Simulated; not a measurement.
# The stack of 1T-SiS2 under 2H-WSe2, shifted by a third of the diagonal between two gates, part 3 of 3

Aim: screening and gap of the neutral stack of 1T-SiS2 under 2H-WSe2, shifted by a third of the diagonal between oppositely charged gates.

Plane-wave DFT, PBE-D3(BJ), built-in PAW.

So far, gap along the path (eV): step 3 (gated layer, displacement field 0, start network) 0.196; step 4 (displacement field 1.81 V/nm) 0.0809; step 5 (displacement field -1.81 V/nm) 0.341.

### Step 7. Gated layer, displacement field -3.62 V/nm

The input, input.yaml:

```yaml
crystal:
  lattice:
    - [3.2772340991, 0.0, 0.0]
    - [-1.6386170495, 2.838167984, 0.0]
    - [0.0, 0.0, 47.6413855989]
  atoms:
    - { symbol: S, position: [0.6666666667, 0.3333333333, 0.4051099639] }
    - { symbol: Si, position: [0.0, 0.0, 0.4328684851] }
    - { symbol: S, position: [0.3333333333, 0.6666666667, 0.4606060006] }
    - { symbol: Se, position: [0.6666666667, 0.3333333333, 0.524063875] }
    - { symbol: W, position: [0.3333333333, 0.6666666667, 0.5594711602] }
    - { symbol: Se, position: [0.6666666667, 0.3333333333, 0.5948900361] }
  periodic: [true, true, false]
  symmetry: { detect: true }
kpoints:
  mp_grid: { grid: [24, 24, 1] }
  band_path:
    path: [[0, 0, 0], [0.5, 0, 0], [0.33333333, 0.33333333, 0], [0, 0, 0]]
    npoints: 16
hamiltonian:
  xc: pbe
  dispersion: d3bj
scf:
  occupations: { method: fermi_dirac, width: 0.02585 }
  convergence: { dr2_threshold: 1.0e-10 }
output:
  forces: true
  eigenvalues: true
  dos: { projected: true, e_range: [-3, 3], de: 0.01 }
  write_potential: true
  write_density: true
  volumetric_format: npy
  elf: true
external_charges:
  - { charge: 0, barrier: 10, axis: 3, height: 30.841, sigma: 0.25 }
  - { charge: 0.018603, axis: 3, height: 32.341, sigma: 0.33 }
  - { charge: 0, barrier: 10, axis: 3, height: 16.8, sigma: 0.25 }
  - { charge: -0.018603, axis: 3, height: 15.3, sigma: 0.33 }
```

On the command line:

```bash
$ dft run input.yaml --threads 4 --pin off --max-ram 6144MiB --backend cpu --events-out ev --progress --plain --runs-dir out
```

Numbers of over 12 decimals in the logs are rounded to 6 here.

The log of the run:

```text
[...]
Crystal: 6 atoms, lattice volume = 443.129 Å³
Basis set: ecut = 420 eV, 8835 PW (Γ), exchange–correlation on 48×48×640 points (8 copies of the dense FFT grid, shifted against one another)
Bands: 38, of which v1, the nominal top of the filled ones, is band 31 counted from 1 (30 counted from 0)
Symmetry: 6 space group operations
[...]
k-points: 61 of 576 (time reversal used)
[...]
--- Band table (eV; the first three rows and the last of 61) ---
  k-point 0: bands = [... 27 lower, -6.3626, -6.1867, -6.1867, -5.2827, -2.0385, -2.0385, -1.8956, -1.8956, ... 3 higher]
  k-point 1: bands = [... 27 lower, -6.2425, -6.1947, -6.1507, -5.2892, -2.1139, -2.0392, -1.9915, -1.9305, ... 3 higher]
  k-point 2: bands = [... 27 lower, -6.3707, -6.1092, -6.0670, -5.3227, -2.3193, -2.2645, -2.0330, -1.8568, ... 3 higher]
  k-point 60: bands = [... 27 lower, -7.5952, -7.1069, -6.9664, -5.0547, -3.3302, -3.0300, -2.1609, -1.5693, ... 3 higher]
[key lines of the parts left out:]
SCF converged after 16 iterations
Free energy (F): -23768.183308 eV
Fermi energy:    -4.812462 eV
```

Run time: 32 s. Hardware: 4 threads of AMD EPYC 9R14 (Zen 4), shared host; peak memory 1.4 GiB; 2.1 min of CPU time.

The density of states has structure finer than the step of the table below, so its rows give means over 0.2 eV, whole bins alone (the curve runs from -3 to 2.25 eV). Peaks (eV: height): -2.41: 8.50, -2.22: 9.87, -2.10: 9.31, -2.01: 9.75, -1.81: 9.50, 1.81: 8.96, 2.23: 8.17.

The density of states by energy, zero at the Fermi level of the run, which the smearing sets inside the gap; means over each step:

```csv
energy (eV),density of states (states/eV a cell)
-2.8,4.27
-2.6,4.03
-2.4,5.58
-2.2,7.22
-2.0,7.30
-1.8,6.91
-1.6,4.05
-1.4,3.48
-1.2,2.55
-1.0,3.47
-0.8,2.47
-0.6,1.77
-0.4,0.726
-0.2,0.0824
0.0,0
0.2,0.0473
0.4,0.442
0.6,0.465
0.8,0.504
1.0,0.540
1.2,0.615
1.4,1.01
1.6,3.01
1.8,4.51
2.0,3.62
```

The gap, the smaller of path and mesh, is 0.493 eV.

### Step 8. Gated layer, displacement field 5.43 V/nm

input.yaml, as its differences from that of step 7:

```diff
@@ -35,4 +35,4 @@
   - { charge: 0, barrier: 10, axis: 3, height: 30.841, sigma: 0.25 }
-  - { charge: 0.018603, axis: 3, height: 32.341, sigma: 0.33 }
+  - { charge: -0.027904, axis: 3, height: 32.341, sigma: 0.33 }
   - { charge: 0, barrier: 10, axis: 3, height: 16.8, sigma: 0.25 }
-  - { charge: -0.018603, axis: 3, height: 15.3, sigma: 0.33 }
+  - { charge: 0.027904, axis: 3, height: 15.3, sigma: 0.33 }
```

The log of the run:

```text
[...]
Crystal: 6 atoms, lattice volume = 443.129 Å³
Basis set: ecut = 420 eV, 8835 PW (Γ), exchange–correlation on 48×48×640 points (8 copies of the dense FFT grid, shifted against one another)
Bands: 38, of which v1, the nominal top of the filled ones, is band 31 counted from 1 (30 counted from 0)
Symmetry: 6 space group operations
[...]
k-points: 61 of 576 (time reversal used)
[...]
--- Band table (eV; the first three rows and the last of 61) ---
  k-point 0: bands = [... 27 lower, -6.4632, -5.8697, -5.8697, -4.9981, -2.1213, -1.7237, -1.7237, -1.6360, ... 3 higher]
  k-point 1: bands = [... 27 lower, -6.4425, -5.9172, -5.8324, -5.0058, -2.0531, -1.7776, -1.6835, -1.6674, ... 3 higher]
  k-point 2: bands = [... 27 lower, -6.3100, -6.0492, -5.7846, -5.0404, -2.0983, -1.9304, -1.8318, -1.7163, ... 3 higher]
  k-point 60: bands = [... 27 lower, -7.4925, -7.2642, -7.0220, -4.7444, -3.2105, -3.0179, -1.8959, -1.2751, ... 3 higher]
[key lines of the parts left out:]
SCF converged after 16 iterations
Free energy (F): -23768.166558 eV
Fermi energy:    -4.771391 eV
```

Run time: 31 s. Hardware: 4 threads; peak memory 1.4 GiB; 2 min of CPU time.

Running mean over a fixed 2.5 Å (it still follows the layers) of the planar mean; beyond a gate it holds the 10 eV model barrier. Electron's electrostatic potential energy less the Fermi level against z:

z (Å), electron's electrostatic potential energy less the Fermi level (eV) and a bar from the least value:
```
        4       13.1 ##########################
        5       13.1 ##########################
        6       13.1 ##########################
        7       13.1 ##########################
        8       13.1 ##########################
        9       13.1 ##########################
       10       13.1 ##########################
       11       13.1 ##########################
       12       13.1 ##########################
       13       13.1 ##########################
       14       13.1 ##########################
       15       13.2 ##########################
       16       11.7 ########################
       17        8.0 ####################
       18        1.6 #############
       19       -3.9 #######
       20       -9.1 #
       21       -9.4 
       22       -5.3 #####
       23       -0.6 ##########
       24        0.0 ###########
       25       -4.2 ######
       26       -9.4 
       27       -9.7 
       28       -6.2 ####
       29       -0.6 ##########
       30        5.2 #################
       31       11.3 ########################
       32       15.5 #############################
       33       16.4 ##############################
       34       16.5 ##############################
       35       16.5 ##############################
       36       16.5 ##############################
       37       16.5 ##############################
       38       16.5 ##############################
       39       16.5 ##############################
       40       16.5 ##############################
       41       16.5 ##############################
       42       16.5 ##############################
       43       16.5 ##############################
```

There is no gap.

### Step 9. The series together

This step: plane-wave DFT, PBE-D3(BJ), built-in PAW; response to a displacement field between two gates.

The potential behind each gate is read from every run and counted from the uncharged case.

Numbers from this step:

```yaml
electrostatic_distance_between_the_gates: 6.724 Å
geometric_distance_between_the_gates: 17.04 Å
```

Electron's potential behind the upper gate less behind the lower, less the value without field. Table of step of the electron's potential energy between the gates by displacement field D/eps0:

```csv
displacement field D/eps0 (V/nm),step of the electron's potential energy between the gates (eV)
-3.62,-2.52
-1.81,-1.26
0.00,0
1.81,1.22
3.62,2.40
5.43,3.56
```

The smaller of the gaps on the path and on the k-mesh, counted as 0 under 0.03 eV. Gap against displacement field D/eps0:

```csv
displacement field D/eps0 (V/nm),gap (eV)
-3.62,0.493
-1.81,0.341
0.00,0.196
1.81,0.0809
3.62,0
5.43,0
```

By hand: 5.43 V/nm over the 17.04 Å between the sheets would give 9.25 V in vacuum; the run has 3.56 V, as over 6.55 Å.

### Step 10. Varying the input

This step: plane-wave DFT, PBE-D3(BJ), built-in PAW.

An input spoilt on purpose, to show how the run answers: it repeats the earlier run at 1.81 V/nm with scf.n_extra_bands to 0 and scf.occupations from method: fermi_dirac, width: 0.02585 to method: fermi_dirac, width: 0.3, and scf.max_iter set to 75.

input.yaml, the sections that differ from step 8:

```yaml
scf:
  occupations: { method: fermi_dirac, width: 0.3 }
  convergence: { dr2_threshold: 1.0e-10 }
  n_extra_bands: 0
  max_iter: 75
output:
  forces: true
  eigenvalues: true
  write_potential: true
  write_density: true
  volumetric_format: npy
external_charges:
  - { charge: 0, barrier: 10, axis: 3, height: 30.841, sigma: 0.25 }
  - { charge: -0.009301, axis: 3, height: 32.341, sigma: 0.33 }
  - { charge: 0, barrier: 10, axis: 3, height: 16.8, sigma: 0.25 }
  - { charge: 0.009301, axis: 3, height: 15.3, sigma: 0.33 }
# crystal, kpoints, hamiltonian: as in step 8
```

The log of the run:

```text
Error: inconsistent input (scf.n_extra_bands, scf.occupations.method): n_bands = 31 leaves no empty band above the 31 bands per channel that the deck's 62 electrons occupy, and the occupations search for the Fermi level (a smearing at a finite width, or tetrahedra): a level found among occupied bands alone can fill a metal as an insulator; raise scf.n_extra_bands until at least 32 bands are solved (omitted, it auto-derives to 46) (see scf.n_extra_bands in the input reference)
```

Run time: 0.08 s. Hardware: 4 threads; peak memory 0.1 GiB.

The input was rejected at the start.

The program's message: “Error: inconsistent input (scf.n_extra_bands, scf.occupations.method): n_bands = 31 leaves no empty band above the 31 bands per channel that the deck's 62 electrons occupy, and the occupations search …”

The fault put into the input: too few bands.

### Step 11. A changed input

An input spoilt on purpose, to show how the run answers: it repeats the earlier run at 1.81 V/nm with scf.occupations from method: fermi_dirac, width: 0.02585 removed, and scf.max_iter set to 60.

input.yaml, as its differences from that of step 10:

```diff
@@ -23,6 +23,4 @@
 scf:
-  occupations: { method: fermi_dirac, width: 0.3 }
   convergence: { dr2_threshold: 1.0e-10 }
-  n_extra_bands: 0
-  max_iter: 75
+  max_iter: 60
 output:
```

The log of the run:

```text
Error: YAML parse error: `scf.occupations.method` is required: fixed only where the cell keeps a band gap throughout the run, explicit beside scf.occupations.values (under evaluate: without them), else a smearing such as fermi_dirac (scf.occupations.width is optional; its entry in the input reference gives the default)
```

It took 0.03 s on 4 threads; peak memory 0.029 GiB.

The input was rejected at the start.

The program's message: “Error: YAML parse error: `scf.occupations.method` is required: fixed only where the cell keeps a band gap throughout the run, explicit beside scf.occupations.values (under evaluate: without them), els …”

The fault put into the input: no occupation method.

### Step 12. Summary of results

| Item | Value |
| --- | --- |
| gap with uncharged gates | 0.196 eV |
| electrostatic distance between the gates | 6.72 Å |
| geometric distance between the gates | 17.0 Å |
| gap at 5.43 V/nm | none |

What this shows: The gap of 0.20 eV is closed at 5.4 V/nm. The layers screen the field: the voltage is that of a vacuum gap 10.3 Å narrower than the real distance. The gates are charged sheets behind model barriers, not atoms. Gaps are the smaller of those on the path and on the mesh; band edges between these points would make them smaller still. Spin-orbit coupling is left out, which matters for the bands of elements this heavy.

[Logs are printed without paths, hosts, clocks, repeated set-up lines and the standing remarks that a program may print on its own settings, such as how far it seeks lower states.]

[Hosts, paths, dates, database ids (printed as entryN), source tags and the programs' standing remarks are cut or masked in the printed files.]

[Maps of the electrostatic potential energy from the program leave out the sawtooth potential of an applied field or a dipole correction, so their vacuum need not be flat; planar profiles and work functions include it.]
